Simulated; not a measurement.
# Calculated records

## Supercells of twisted graphene double bilayer, 46.83° (152 atoms): plane waves and support functions

The cell holds 152 atoms: 152 C. Cell: a = 10.723 Å, b = 10.723 Å, c = 24.180 Å, α = 90.0°, β = 90.0°, γ = 120.0°. It derives from C (graphene). graphene (a = 2.46 A) under graphene (a = 2.46 A), double bilayer, commensurate cell of 19 unit cells a layer, twist 46.83 deg; facing atoms 3.33, 3.52, 3.33 A apart; 14 A of vacuum; minimised with a classical potential. Regions: layer 1, 38 atoms (38 C); layer 2, 38 atoms (38 C); layer 3, 38 atoms (38 C); layer 4, 38 atoms (38 C). Vacuum lies along c.

| Item | Value |
| --- | --- |
| method | Kohn-Sham DFT, PBE+D4, PAW (set soft_2), plane waves (and 1 further level or step) |
| program | unnamed code |
| settings of one run | cutoff 420 eV, 3×3×1 k-mesh, Gaussian occupations, smearing width 0.025 eV, threads 5, outputs asked (dos, eigenvalues, forces, populations), repeats 1×1×1, PAW set soft 2 |
| cost | 7 runs, 2.9 min in all on 1 × NVIDIA H100 80GB HBM3 with 5 threads of AMD EPYC 7R13 (Zen 3), shared host (the runs of this entry) |
| notes | The program’s warnings: structure snapped to symmetry. Support functions take 2.4 times the time of plane waves at 152 atoms and 1.1 times at 608, so no crossover is reached among the sizes that both ran; the two slopes would cross near 700 atoms, a rough extrapolation. Each time is a single run, so ratios and crossover are rough. The bases also began from different starting densities. Beside vacuum, support functions can miss their usual error bounds without a warning. |
| free energy per atom | -251.0878 eV/atom |
| r.m.s. force component | 0.01813 eV/Å |
| wall time of the 6 DFT runs | 1.8 min |

Repeating the cell at Γ samples more k-points: in plane waves the energy difference from the dense mesh goes from -49.8 meV/atom at 152 atoms to -2.73 at 608, and the force difference from 12 to 4.7 meV/Å. With plane waves, the time grows as the 1.5 power of the atom count between the two largest sizes, 152 and 608 atoms. The smaller run is short enough for fixed overheads to flatten this slope.

### AlN(110) slab (350 atoms): repeated cells from small to large

The cell holds 350 atoms: 175 Al and 175 N. Its edges and angles: a = 21.680 Å, b = 21.900 Å, c = 16.194 Å, α = 90.0°, β = 90.0°, γ = 90.0°. It derives from AlN (zinc-blende). zinc-blende AlN (a = 4.38 A), (110) slab of 5 repeat layers, 7 x 5 surface cells, 10 A of vacuum; atoms within 2.32 A of the bottom held; not relaxed, displaced by a Gaussian of 0.02 A. Vacuum lies along c.

| Item | Value |
| --- | --- |
| method | Kohn-Sham DFT, PBE, PAW (set soft_2), plane waves (and 2 further levels or steps) |
| program | unnamed code |
| settings of one run | cutoff 420 eV, 1×1×1 k-mesh, fixed occupations, threads 5, outputs asked (dos, eigenvalues, forces, populations), repeats 1×1×1, PAW set soft 2 |
| cost | 8 runs, 9 min in all on 1 × NVIDIA H100 80GB HBM3 with 5 threads of AMD EPYC 7R13 (Zen 3), shared host (the runs of this entry) |
| notes | One k-point samples the zone, so gaps and level spacings can miss the band edges. In some support-function runs the search for missed states was left out or partial. The geometry was built by rule, was displaced at random and isn’t relaxed at this level: its force components are 1.1 eV/Å r.m.s. Beside vacuum, support functions can miss their usual error bounds without a warning. The main run has no spin polarisation, so any moments at edges, vacancies or dangling bonds can’t form in it. |
| free energy per atom | -461.6210 eV/atom |
| r.m.s. force component | 1.053 eV/Å |
| spacing of highest filled and lowest empty level | 1.018 eV |
| wall time of the 8 DFT runs | 9 min |

With support functions, the time grows as the 1.2 power of the atom count between the two largest sizes, 1400 and 3150 atoms. With the truncated density matrix, the time grows as the 1.3 power of the atom count between the two largest sizes, 3150 and 5600 atoms.

[Hosts, paths, dates, database ids (printed as entryN), source tags and the programs' standing remarks are cut or masked in the printed files.]
